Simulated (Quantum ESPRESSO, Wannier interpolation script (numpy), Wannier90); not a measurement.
# Spin Hall response of honeycomb sheet of Sn, part 3 of 3

How well does honeycomb sheet of Sn turn a charge current into a spin current?

Quantum ESPRESSO and Wannier90; PBE, plane waves, spinors with spin–orbit coupling; Wannier interpolation.

So far. Step 3 (Relaxation): Over 10 geometries the lattice constant goes from 4.674 to 4.652 Å and the thickness between the outer atoms from 0.86 to 0.87 Å; the total force ends at 0.0063 eV/Å. Step 4 (SCF on spinors): The run, held to time reversal, converged; its Fermi energy lies at -0.88 eV on this program's zero.

## (11) Spin Hall conductivity by postw90

Level of this step: PBE plane-wave DFT on spinors with spin-orbit coupling, PseudoDojo norm-conserving fully relativistic potentials; Wannier interpolation, rigid bands, intrinsic parts (Wannier90).

postw90 gives one component by its own formula, as a check of size and sign.

w.win reads:

```
(the same file with)
berry = true
berry_task = shc
shc_method = qiao
berry_kmesh = 40 40 1
shc_alpha = 1
shc_beta = 2
shc_gamma = 3
kubo_adpt_smr = false
kubo_smr_fixed_en_width = 0.1
fermi_energy_min = -1.8628
fermi_energy_max = 0.1372
fermi_energy_step = 0.1
```

Launch:

```console
$ OMP_NUM_THREADS=1 mpirun -n 4 postw90.x w > shc.out
```

Output:

```text
[excerpt: banners, tables of k-points and intermediate centres left out]
                                    SYSTEM
                                    ------
                              Lattice Vectors (Ang)
                    a_1     4.652125   0.000000   0.000000
                    a_2    -2.326063   4.028859   0.000000
                    a_3     0.000000   0.000000  13.700000
                   Unit Cell Volume:     256.77576  (Ang^3)
                        Reciprocal-Space Vectors (Ang^-1)
                    b_1     1.350605   0.779772  -0.000000
                    b_2     0.000000   1.559545   0.000000
                    b_3     0.000000  -0.000000   0.458627
 *----------------------------------------------------------------------------*
 |   Site       Fractional Coordinate          Cartesian Coordinate (Ang)     |
 +----------------------------------------------------------------------------+
 | sn   1   0.33333   0.66667   0.53166   |   -0.00000   2.68591   7.28376    |
 | sn   2   0.66667   0.33333   0.46834   |    2.32606   1.34295   6.41624    |
 *----------------------------------------------------------------------------*
 *-------------------------------- POSTW90 -----------------------------------*
 |  Number of Wannier Functions               :                16             |
 |  Number of electrons per state             :                 1             |
 |  Scissor shift applied to conduction bands :             0.000             |
 |  Number of valence bands                   :       not defined             |
 |  Fermi energy     :      21 steps from   -1.863 to    0.137 eV             |
 |  Output verbosity (1=low, 5=high)          :                 1             |
 |  Timing Level (1=low, 5=high)              :                 1             |
[... cut ...]
 | Completeness relation is fully satisfied [Eq. (B1), PRB 56, 12847 (1997)]  |
 +----------------------------------------------------------------------------+
 |                  b_k Vectors (Ang^-1) and Weights (Ang^2)                  |
 |                  ----------------------------------------                  |
 |            No.         b_k(x)      b_k(y)      b_k(z)        w_b           |
 |            ---        --------------------------------     --------        |
 +----------------------------------------------------------------------------+
 |                           b_k Directions (Ang^-1)                          |
 |                           -----------------------                          |
 |            No.           x           y           z                         |
 |            ---        --------------------------------                     |
 +----------------------------------------------------------------------------+
 Reading restart information from file w.chk :
 written on   at 00:52:30 ... done
 Reading overlaps from w.mmn in get_AA_R
 Computed and read Wannier centres different. This can happen for guiding_centres=T
 Reading spin matrices from w.spn in get_SS_R : Created
 Reading spin matrices from w.spn in get_SHC_R : Created
 Reading overlaps from w.mmn in get_SHC_R
 Properties calculated in module  b e r r y
   * Spin Hall Conductivity
     Qiao's SHC (Phys.Rev.B 98.214402)
     Fermi energy scan
 Calculation started
   k-points       wall      diff
 Interpolation grid: 40 40 1
 Using fixed smearing
       fixed smearing width    0.100 eV
 Output data files related to Spin Hall conductivity:
   * w-shc-fermiscan.dat
 All done: postw90 exiting
```

T = 0 K, mesh [40, 40, 1]. Table of spin Hall conductivity, z:xy by shift of the Fermi energy, zero at the Fermi energy typed for the model:

```
shift of the Fermi energy (eV)  spin Hall conductivity, z:xy ((hbar/e) e²/h)
                        -1.000                                         0.445
                        -0.900                                         0.462
                        -0.800                                         0.722
                        -0.700                                         0.736
                        -0.600                                         0.951
                        -0.500                                         0.932
                        -0.400                                         0.805
                        -0.300                                         0.725
                        -0.200                                         0.826
                        -0.100                                         0.349
                         0.000                                         0.198
                         0.100                                         0.147
                         0.200                                         0.234
                         0.300                                          0.21
                         0.400                                         0.247
                         0.500                                         0.253
                         0.600                                         0.258
                         0.700                                         0.259
                         0.800                                         0.263
                         0.900                                         0.261
                         1.000                                         0.267
```

The scan is centred on the Fermi energy typed for the model. At zero temperature and on this coarse mesh it is a rough check.

## (12) What came out

| Quantity | Value |
| --- | --- |
| Hall conductivities | none obtained |

In words: No Hall value is taken from this chain: the electron count at the typed Fermi energy is off, as told above.

[Logs and program files are shortened in this print: banners, set-up blocks, solver, clock and traceback lines can be left out without a mark of their own.]

[Logs are printed without paths, hosts, clocks, repeated set-up lines and the standing remarks that a program may print on its own settings, such as how far it seeks lower states.]

[Hosts, paths, dates, database ids (printed as entryN), source tags and the programs' standing remarks are cut or masked in the printed files.]

[Where a cell is said to come from a database of computed structures, the database is the Materials Project.]

[Lattice constants of own cells that a recipe calls measured were typed without a cited source.]

[This study's Quantum ESPRESSO runs used version 7.5.]
